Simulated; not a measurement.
**Simulated STM of W(110)-(2x1)-Li, hollow site**

Aim: Tersoff-Hamann images and vacuum spectra of W(110)-(2x1)-Li, hollow site.

Method: plane-wave DFT, PBE-D3(BJ), built-in PAW, in the first sound run; inputs show where later runs differ.

### Step 1. The starting structure

The cell holds 9 atoms: 8 W and 1 Li. Its edges and angles: a = 5.473 Å, b = 2.737 Å, c = 26.241 Å, α = 90.0°, β = 90.0°, γ = 70.5°. Vacuum lies along c.

### Step 2. Relaxing the slab

The structure is relaxed first, because levels and dipoles at a surface follow the positions of the outer atoms.

File input.yaml:

```yaml
crystal:
  lattice:
    - [5.4732805519, 0.0, 0.0]
    - [0.9122134253, 2.5801291957, 0.0]
    - [0.0, 0.0, 26.2406403598]
  atoms:
    - { symbol: W, position: [0.0, 0.0, 0.3239250218] }
    - { symbol: W, position: [0.5, 0.0, 0.3239250218] }
    - { symbol: W, position: [0.25, 0.5, 0.4090775713] }
    - { symbol: W, position: [0.75, 0.5, 0.4090775713] }
    - { symbol: W, position: [0.0, 0.0, 0.4942301209] }
    - { symbol: W, position: [0.5, 0.0, 0.4942301209] }
    - { symbol: W, position: [0.25, 0.5, 0.5793826704] }
    - { symbol: W, position: [0.75, 0.5, 0.5793826704] }
    - { symbol: Li, position: [0.42, 0.84, 0.6760749782] }
kpoints:
  mp_grid: { grid: [6, 11, 1] }
hamiltonian:
  xc: pbe
  dispersion: d3bj
scf:
  occupations: { method: fermi_dirac, width: 0.1 }
  convergence: { dr2_threshold: 1.0e-08 }
efield:
  axis: 3
  dipole_correction: true
  ramp_position: 0.97
  ramp_width: 0.06
relax:
  f_tol: 0.015
  max_steps: 90
  constraints: [{ sites: [0, 1, 2, 3] }]
output:
  write_potential: true
  write_density: true
  volumetric_format: npy
```

The run is started by

```sh
$ dft run input.yaml --threads 4 --pin off --max-ram 6144MiB --backend cpu --events-out ev --progress --plain --runs-dir out
```

Numbers of over 12 decimals in the logs are rounded to 6 here.

What it wrote:

```text
Engine: dft, aarch64-unknown-linux-gnu
Pseudopotentials: kind: paw
Pseudopotential: W, paw, valence charge 14, recommended cutoff 420 eV (normal), W.paw
Pseudopotential: Li, paw, valence charge 3, recommended cutoff 420 eV (normal), Li.paw
Functional definition: PBE
  parameter kappa = 0.804
  parameter beta = 0.066725
  exchange = pbe_x(kappa = kappa, mu = beta*pi^2/3)
  correlation = pbe_c(beta = beta)
Crystal: 9 atoms, lattice volume = 370.564 Å³
Basis set: ecut = 420 eV, 7291 PW (Γ), exchange–correlation on 80×40×360 points (8 copies of the dense FFT grid, shifted against one another)
Bands: 69, of which v1, the nominal top of the filled ones, is band 58 counted from 1 (57 counted from 0)
Symmetry: 1 space group operations
Space group: P1 (ITA 1), of the structure as read, at distance tolerance 7.2e-5 Å
k-points: 34 of 66 (time reversal used)
Non-local potential: W, projectors of the file, l = 0: 3, l = 1: 2, l = 2: 2, l = 3: 1
Non-local potential: Li, projectors of the file, l = 0: 3, l = 1: 2, l = 2: 1
PAW form: soft (Blöchl's): semilocal exchange-correlation on the pseudo side does not see the compensation charge
PAW one-centre angular grid: W, 590 points (default); XC on 64 Gauss nodes
PAW one-centre angular grid: Li, 110 points (default); XC on 64 Gauss nodes
Initial density: superposition of atomic densities (neutral atoms: chi_scale 0, normalization atom), corrected by the library's trained network
Initial wavefunctions: pseudopotential atomic-orbital guess
Functional: x = pbe(κ = 0.804, μ = 0.219515), c = pbe(β = 0.066725)
SCF iter   1: F=—  HF=-83282.774098 eV  |F-HF|=—  |Δ(HF+E_count)|=         —  Δρ=1.23e-2  dr2=1.93e1  ethr=1.77e-3  p=0.319 e·Å  D=1.56e-1 V/Å  ΔV_dip=-4.09 eV  dr2_dipole=1.62e1  V_vac-E_F(+/−)=1.23/5.32 eV  ⟨swp⟩=10.3  Hψ=12215  notcnv=0
efield: sawtooth ramp at fractional position 0.9700 (set: `efield.ramp_position`, or a place that a band, a saddle search or an elastic batch's reference lends), width 0.0600; the density the first Hamiltonian is built on has a dipole p = 0.319 e·Å; the dipole correction subtracts the counter field D = 1.56e-1 V/Å, which shifts the + side's vacuum level by -4.09 eV against the − side's; the planar-averaged density in the ramp window peaks in size at 2.2e-5 e/Å³
preconditioner: auto → LDOS  [metal: Δε(μ)=0.004 eV  Ē_g=4.416 eV  σ=0.100 eV  W_gap=0.01  n_scr=48 (ndim 8)  ℏωp=13.5 eV  f_vac=0.549  D(μ)=7.23/eV (n_scr^D=36)  β→1.0]
SCF iter   2: F=—  HF=-83282.222421 eV  |F-HF|=—  |Δ(HF+E_count)|=   5.52e-1  Δρ=4.68e-3  dr2=4.68e-1  ethr=1.77e-3  p=0.201 e·Å  D=9.83e-2 V/Å  ΔV_dip=-2.58 eV  dr2_dipole=2.75e-2  V_vac-E_F(+/−)=2.29/4.87 eV  ⟨swp⟩=3.8  Hψ=3438  notcnv=0
SCF iter   3: F=—  HF=-83282.222544 eV  |F-HF|=—  |Δ(HF+E_count)|=   1.23e-4  Δρ=2.42e-3  dr2=9.51e-2  ethr=4.07e-4  p=0.190 e·Å  D=9.29e-2 V/Å  ΔV_dip=-2.44 eV  dr2_dipole=4.75e-3  V_vac-E_F(+/−)=2.45/4.89 eV  ⟨swp⟩=2.4  Hψ=3600  notcnv=0  defer=1
SCF iter   4: F=—  HF=-83282.212001 eV  |F-HF|=—  |Δ(HF+E_count)|=   1.05e-2  Δρ=6.46e-4  dr2=8.63e-3  ethr=8.27e-5  p=0.189 e·Å  D=9.22e-2 V/Å  ΔV_dip=-2.42 eV  dr2_dipole=8.17e-4  V_vac-E_F(+/−)=2.48/4.90 eV  ⟨swp⟩=2.1  Hψ=3628  notcnv=0
SCF iter   5: F=—  HF=-83282.211062 eV  |F-HF|=—  |Δ(HF+E_count)|=   9.39e-4  Δρ=1.57e-4  dr2=6.15e-4  ethr=7.50e-6  p=0.186 e·Å  D=9.06e-2 V/Å  ΔV_dip=-2.38 eV  dr2_dipole=7.59e-5  V_vac-E_F(+/−)=2.52/4.89 eV  ⟨swp⟩=2.6  Hψ=3495  notcnv=0
SCF iter   6: F=—  HF=-83282.211154 eV  |F-HF|=—  |Δ(HF+E_count)|=   9.24e-5  Δρ=5.15e-5  dr2=8.58e-5  ethr=5.35e-7  p=0.183 e·Å  D=8.94e-2 V/Å  ΔV_dip=-2.35 eV  dr2_dipole=1.00e-5  V_vac-E_F(+/−)=2.55/4.90 eV  ⟨swp⟩=2.4  Hψ=3235  notcnv=0
SCF iter   7: F=—  HF=-83282.211154 eV  |F-HF|=—  |Δ(HF+E_count)|=   2.50e-7  Δρ=2.44e-5  dr2=2.13e-5  ethr=7.46e-8  p=0.182 e·Å  D=8.89e-2 V/Å  ΔV_dip=-2.33 eV  dr2_dipole=3.92e-6  V_vac-E_F(+/−)=2.57/4.90 eV  ⟨swp⟩=2.2  Hψ=3030  notcnv=0
SCF iter   8: F=—  HF=-83282.211161 eV  |F-HF|=—  |Δ(HF+E_count)|=   6.31e-6  Δρ=1.13e-5  dr2=2.67e-6  ethr=1.85e-8  p=0.182 e·Å  D=8.87e-2 V/Å  ΔV_dip=-2.33 eV  dr2_dipole=4.63e-7  V_vac-E_F(+/−)=2.57/4.90 eV  ⟨swp⟩=2.2  Hψ=3024  notcnv=0
SCF iter   9: F=—  HF=-83282.210898 eV  |F-HF|=—  |Δ(HF+E_count)|=   2.63e-4  Δρ=4.21e-6  dr2=2.08e-7  ethr=2.32e-9  p=0.181 e·Å  D=8.86e-2 V/Å  ΔV_dip=-2.32 eV  dr2_dipole=3.49e-8  V_vac-E_F(+/−)=2.58/4.90 eV  ⟨swp⟩=2.5  Hψ=3447  notcnv=0
SCF iter  10: F=—  HF=-83282.210898 eV  |F-HF|=—  |Δ(HF+E_count)|=   5.47e-8  Δρ=1.79e-6  dr2=3.90e-8  ethr=1.81e-10  p=0.181 e·Å  D=8.86e-2 V/Å  ΔV_dip=-2.32 eV  dr2_dipole=9.41e-9  V_vac-E_F(+/−)=2.58/4.90 eV  ⟨swp⟩=3.5  Hψ=4946  notcnv=0
SCF iter  11: F=-83282.210898 eV  HF=-83282.210898 eV  |F-HF|=4.71e-9  |Δ(HF+E_count)|=   2.76e-8  Δρ=8.50e-7  dr2=8.90e-9  ethr=8.70e-12  p=0.181 e·Å  D=8.86e-2 V/Å  ΔV_dip=-2.32 eV  dr2_dipole=1.06e-9  V_vac-E_F(+/−)=2.58/4.90 eV  ⟨swp⟩=11.9  Hψ=18186  notcnv=0
SCF 1 converged in 11 iterations: F = -83282.210898 eV  dr2 = 8.90e-9
  greatest PAW one-centre occupation: 1.000 electrons in one spin orbital (limit 2), on the Li atom at site 8 (counted from 0), in its partial waves of l = 0
relax step   1: F+E_penalty+E_count = -83282.21089784 eV  Δ(F+E_penalty+E_count) = +0.000e0 eV  max|allowed force component| = 6.373e-1 eV/Å  Δτ_max = 0.0000 Å  (11 SCF iters, accepted)
Initial density: handed on by an earlier stage of this run
Initial wavefunctions: those handed on with the density
iter 1 solved again at ethr=1.13e-3 eV; its pass at ethr=3.10e-3 eV (dr2=1.30e0 eV) is discarded
SCF iter   1: F=—  HF=-83282.356640 eV  |F-HF|=—  |Δ(HF+E_count)|=         —  Δρ=5.07e-3  dr2=1.44e0  ethr=1.13e-3  p=0.181 e·Å  D=8.86e-2 V/Å  ΔV_dip=-2.32 eV  dr2_dipole=4.03e-1  V_vac-E_F(+/−)=2.63/4.95 eV  ⟨swp⟩=1.3  Hψ=7457  notcnv=0
efield: sawtooth ramp at fractional position 0.9700 (set: `efield.ramp_position`, or a place that a band, a saddle search or an elastic batch's reference lends), width 0.0600; the density the first Hamiltonian is built on has a dipole p = 0.181 e·Å; the dipole correction subtracts the counter field D = 8.86e-2 V/Å, which shifts the + side's vacuum level by -2.32 eV against the − side's; the planar-averaged density in the ramp window peaks in size at 2.2e-6 e/Å³
preconditioner: auto → LDOS  [metal: Δε(μ)=0.009 eV  Ē_g=4.490 eV  σ=0.100 eV  W_gap=0.02  n_scr=48 (ndim 8)  ℏωp=13.5 eV  f_vac=0.548  D(μ)=6.43/eV (n_scr^D=36)  β→1.0]
[...]
SCF iter   8: F=—  HF=-83282.372361 eV  |F-HF|=—  |Δ(HF+E_count)|=   1.53e-7  Δρ=1.57e-6  dr2=2.95e-8  ethr=1.02e-10  p=0.193 e·Å  D=9.41e-2 V/Å  ΔV_dip=-2.47 eV  dr2_dipole=1.98e-9  V_vac-E_F(+/−)=2.42/4.89 eV  ⟨swp⟩=3.3  Hψ=4973  notcnv=0
SCF iter   9: F=-83282.372361 eV  HF=-83282.372361 eV  |F-HF|=9.31e-10  |Δ(HF+E_count)|=   3.39e-8  Δρ=8.39e-7  dr2=7.57e-9  ethr=5.95e-12  p=0.193 e·Å  D=9.41e-2 V/Å  ΔV_dip=-2.47 eV  dr2_dipole=1.18e-11  V_vac-E_F(+/−)=2.42/4.89 eV  ⟨swp⟩=11.9  Hψ=17958  notcnv=0
SCF 3 converged in 9 iterations: F = -83282.372361 eV  dr2 = 7.57e-9
relax step   3: F+E_penalty+E_count = -83282.37236105 eV  Δ(F+E_penalty+E_count) = -6.173e-2 eV  max|allowed force component| = 1.197e-1 eV/Å  Δτ_max = 0.1987 Å  (9 SCF iters, accepted)
[...]
relax step   4: F+E_penalty+E_count = -83282.39870073 eV  Δ(F+E_penalty+E_count) = -2.634e-2 eV  max|allowed force component| = 1.359e-1 eV/Å  Δτ_max = 0.1949 Å  (9 SCF iters, accepted)
[...]
relax step   5: F+E_penalty+E_count = -83282.41431748 eV  Δ(F+E_penalty+E_count) = -1.562e-2 eV  max|allowed force component| = 3.910e-2 eV/Å  Δτ_max = 0.2000 Å  (9 SCF iters, accepted)
[...]
relax step   6: F+E_penalty+E_count = -83282.41682857 eV  Δ(F+E_penalty+E_count) = -2.511e-3 eV  max|allowed force component| = 6.543e-2 eV/Å  Δτ_max = 0.1788 Å  (10 SCF iters, accepted)
SCF iter   1: F=—  HF=-83282.418111 eV  |F-HF|=—  |Δ(HF+E_count)|=         —  Δρ=7.21e-4  dr2=1.51e-3  ethr=1.57e-5  p=0.191 e·Å  D=9.31e-2 V/Å  ΔV_dip=-2.44 eV  dr2_dipole=2.27e-4  V_vac-E_F(+/−)=2.45/4.89 eV  ⟨swp⟩=3.3  Hψ=4453  notcnv=0
efield: sawtooth ramp at fractional position 0.9700 (set: `efield.ramp_position`, or a place that a band, a saddle search or an elastic batch's reference lends), width 0.0600; the density the first Hamiltonian is built on has a dipole p = 0.191 e·Å; the dipole correction subtracts the counter field D = 9.31e-2 V/Å, which shifts the + side's vacuum level by -2.44 eV against the − side's; the planar-averaged density in the ramp window peaks in size at 2.7e-6 e/Å³
preconditioner: auto → LDOS  [metal: Δε(μ)=0.012 eV  Ē_g=4.527 eV  σ=0.100 eV  W_gap=0.03  n_scr=48 (ndim 8)  ℏωp=13.5 eV  f_vac=0.555  D(μ)=6.34/eV (n_scr^D=36)  β→1.0]
SCF iter   2: F=—  HF=-83282.417981 eV  |F-HF|=—  |Δ(HF+E_count)|=   1.31e-4  Δρ=1.86e-4  dr2=2.25e-4  ethr=1.31e-6  p=0.191 e·Å  D=9.32e-2 V/Å  ΔV_dip=-2.45 eV  dr2_dipole=5.13e-5  V_vac-E_F(+/−)=2.45/4.89 eV  ⟨swp⟩=2.3  Hψ=4233  notcnv=0
SCF iter   3: F=—  HF=-83282.417950 eV  |F-HF|=—  |Δ(HF+E_count)|=   3.05e-5  Δρ=5.10e-5  dr2=1.98e-5  ethr=1.95e-7  p=0.191 e·Å  D=9.31e-2 V/Å  ΔV_dip=-2.44 eV  dr2_dipole=2.61e-6  V_vac-E_F(+/−)=2.45/4.89 eV  ⟨swp⟩=2.4  Hψ=3931  notcnv=0
SCF iter   4: F=—  HF=-83282.417907 eV  |F-HF|=—  |Δ(HF+E_count)|=   4.34e-5  Δρ=1.88e-5  dr2=3.82e-6  ethr=1.72e-8  p=0.191 e·Å  D=9.31e-2 V/Å  ΔV_dip=-2.44 eV  dr2_dipole=1.38e-7  V_vac-E_F(+/−)=2.45/4.89 eV  ⟨swp⟩=3.0  Hψ=4530  notcnv=0
SCF iter   5: F=—  HF=-83282.417637 eV  |F-HF|=—  |Δ(HF+E_count)|=   2.70e-4  Δρ=7.25e-6  dr2=2.27e-7  ethr=3.32e-9  p=0.191 e·Å  D=9.31e-2 V/Å  ΔV_dip=-2.44 eV  dr2_dipole=1.34e-8  V_vac-E_F(+/−)=2.45/4.89 eV  ⟨swp⟩=2.7  Hψ=3982  notcnv=0
SCF iter   6: F=—  HF=-83282.417637 eV  |F-HF|=—  |Δ(HF+E_count)|=   9.37e-8  Δρ=2.22e-6  dr2=1.89e-8  ethr=1.97e-10  p=0.191 e·Å  D=9.31e-2 V/Å  ΔV_dip=-2.44 eV  dr2_dipole=2.72e-10  V_vac-E_F(+/−)=2.45/4.89 eV  ⟨swp⟩=3.0  Hψ=4843  notcnv=0
SCF iter   7: F=-83282.417637 eV  HF=-83282.417637 eV  |F-HF|=1.47e-9  |Δ(HF+E_count)|=   4.20e-8  Δρ=8.06e-7  dr2=5.35e-9  ethr=8.70e-12  p=0.191 e·Å  D=9.31e-2 V/Å  ΔV_dip=-2.44 eV  dr2_dipole=3.84e-11  V_vac-E_F(+/−)=2.45/4.89 eV  ⟨swp⟩=11.7  Hψ=17599  notcnv=0
SCF 7 converged in 7 iterations: F = -83282.417637 eV  dr2 = 5.35e-9
relax step   7: F+E_penalty+E_count = -83282.41763725 eV  Δ(F+E_penalty+E_count) = -8.087e-4 eV  max|allowed force component| = 1.410e-2 eV/Å  Δτ_max = 0.0282 Å  (7 SCF iters, accepted)
NSCF: frozen V_eff on 34 k-points
the band table was solved once a step of the walk had ended and its energy, with any forces and stress, was formed, with the checks that follow a solve (11193 applications of the Hamiltonian). They found nothing against the state; the energy, forces and stress were not computed again (output.eigenvalues in the input reference)
WARN: The output density's exchange-correlation potential varies sharply where the density is thin. Do not read a vacuum level from v_tot or v_xc, or from such a field of the output density. On a cell that repeats whose density bears no net charge and no dipole along the vacuum's axis use v_es (v_loc + v_h of the components); under efield.dipole_correction with no amplitude use v_es + v_field, which holds any externa [...]
SCF converged after 7 iterations
Free energy (F): -83282.417637 eV
Harris-Foulkes:  -83282.417637 eV  (|F-HF|=1.47e-9)
Internal energy: -83282.209385 eV  (E = F + TS)
E sigma→0 (E₀):  -83282.313511 eV
Entropy (-TS):   -0.208252 eV (-23.139 meV/atom)
Fermi energy:    5.627233 eV
Dipole field:    D = 0.093077 V/Å  (p = 0.190609 e·Å, saw-weighted, corrected)
Work function:   Φ+ = 2.4480 eV   Φ− = 4.8904 eV
Levels:          The Fermi level and band energies are counted from a zero that moves with the ramp; work functions are not
--- Per-component energies (eV) ---
  E_band       = -2608.272036
  E_kinetic    = 3610.434694
  E_local      = -162703.630725  (includes V_loc(G=0)·N_el)
  E_nonlocal   = -24.659813
  E_hartree    = 79712.008240
  E_xc         = -2138.812967
  E_vxc        = -1914.360760  (∫ρ·V_xc dr)
  E_paw        = -68521.007024  (= ΣΔE_a)
  E_vpaw       = -1012.202736  (= ΣTr[D̂ρ^β])
  E_aug_tail   = -0.000459  (compensation charges beyond the density's cutoff)
  E_efield     = 0.008871  (sawtooth field / dipole correction)
  E_vefield    = 12.124589  (∫n·V_field dr)
  E_ewald      = 66787.733609
  E_disp       = -4.283810  (pairwise vdW)
  E_smearing   = -0.208252  (= −TS)
  E_closure    = 0.000000  (closes the sum)
  Σ components = -83282.417637   (vs F -83282.417637, Δ=0.00e0)
--- Forces (eV/Å), atoms counted from 1 ---
  atom   1  W     -0.00009752     0.00038605     0.50914303
  atom   2  W      0.00012496    -0.00073595     0.52118392
  atom   3  W      0.01403086    -0.02954725    -0.51261738
  atom   4  W     -0.01445072     0.03074810    -0.51779858
  atom   5  W      0.00476996    -0.00052621    -0.00541802
  atom   6  W     -0.01410427    -0.00028146     0.00635939
  atom   7  W      0.00371416    -0.00082778     0.00715125
  atom   8  W      0.00802833     0.00001298    -0.00926735
  atom   9  Li    -0.00198776     0.00076987     0.00127036
  max |Σ_I F_I| component: 2.80e-5 eV/Å
--- Band table (eV; the first three rows and the last of 34) ---
  k-point 0: bands = [... 54 lower, 4.8396, 4.9519, 5.8214, 6.0618, 6.2326, 6.5187, 6.6220, 7.1713, ... 7 higher]
  k-point 1: bands = [... 54 lower, 4.7044, 5.0553, 5.4194, 5.5629, 5.6999, 6.3627, 6.4698, 6.8474, ... 7 higher]
  k-point 2: bands = [... 54 lower, 4.3483, 4.6140, 4.6882, 5.1322, 5.6525, 5.8231, 6.2362, 6.6407, ... 7 higher]
  k-point 33: bands = [... 54 lower, 4.8024, 4.8941, 5.0075, 5.4064, 5.8649, 5.9264, 6.2582, 6.8596, ... 7 higher]
--- Relaxed structure (7 steps of the walk, 7 accepted, 0 SCFs on fresh bases) ---
  F+E_penalty+E_count = -83282.41763725 eV   max|allowed force component| = 1.410e-2 eV/Å
  atoms:
    - { symbol: W, position: [0.0, 0.0, 0.323925] }
    - { symbol: W, position: [0.500000, 0.0, 0.323925] }
    - { symbol: W, position: [0.250000, 0.5, 0.4090775713] }
    - { symbol: W, position: [0.75, 0.5, 0.4090775713] }
    - { symbol: W, position: [-0.000127643, -7.372847539921214e-6, 0.494255] }
    - { symbol: W, position: [0.500073, 0.000107473, 0.494513] }
    - { symbol: W, position: [0.246467, 0.518526, 0.578241] }
    - { symbol: W, position: [0.752881, 0.481476, 0.578346] }
    - { symbol: Li, position: [0.499879, 1.000677, 0.661332] }
```

It took 3 min on 4 threads of Arm Neoverse V1, shared host; peak memory 1.2 GiB.

Step by step:

```
step  energy less that of the first step (eV)  largest force component (eV/Å)
   1                                   0.0000                          0.6373
   2                                  -0.0997                          0.4674
   3                                  -0.1615                          0.1197
   4                                  -0.1878                          0.1359
   5                                  -0.2034                          0.0391
   6                                  -0.2059                          0.0654
   7                                  -0.2067                          0.0141
```

The atoms that moved most (Å):

```
atom      dx      dy      dz  length
 Li9   0.584   0.415  -0.387   0.814
  W7  -0.002   0.048  -0.030   0.056
  W8  -0.001  -0.048  -0.027   0.055
  W6   0.000   0.000   0.007   0.007
```

Final coordinates:

```cif
data_structure
_symmetry_space_group_name_H-M 'P 1'
_symmetry_Int_Tables_number 1
_cell_length_a 5.4733
_cell_length_b 2.7366
_cell_length_c 26.2406
_cell_angle_alpha 90.000
_cell_angle_beta 90.000
_cell_angle_gamma 70.529
_cell_volume 370.56
loop_
_atom_site_label
_atom_site_type_symbol
_atom_site_fract_x
_atom_site_fract_y
_atom_site_fract_z
_atom_site_occupancy
W1 W 0.00000 0.00000 0.32393 1
W2 W 0.50000 0.00000 0.32393 1
W3 W 0.25000 0.50000 0.40908 1
W4 W 0.75000 0.50000 0.40908 1
W5 W 0.99987 0.99999 0.49426 1
W6 W 0.50007 0.00011 0.49451 1
W7 W 0.24647 0.51853 0.57824 1
W8 W 0.75288 0.48148 0.57835 1
Li9 Li 0.49988 0.00068 0.66133 1
```

Numbers from this step:

```
energy at zero smearing        : -83282.3135 eV
work function, upper face      : 2.448 eV
work function, lower face      : 4.890 eV
dipole along the normal        : 0.1906 e·Å
step between the vacuum levels : -2.442 eV
```

The relaxation took 7 steps and lowered the energy by 0.21 eV; the largest force on the free atoms ends at 0.014 eV/Å.

The work function of the upper face is 2.45 eV.

(Part 1 of 3 ends here.)

[Logs are printed without paths, hosts, clocks, repeated set-up lines and the standing remarks that a program may print on its own settings, such as how far it seeks lower states.]

[Hosts, paths, dates, database ids (printed as entryN), source tags and the programs' standing remarks are cut or masked in the printed files.]
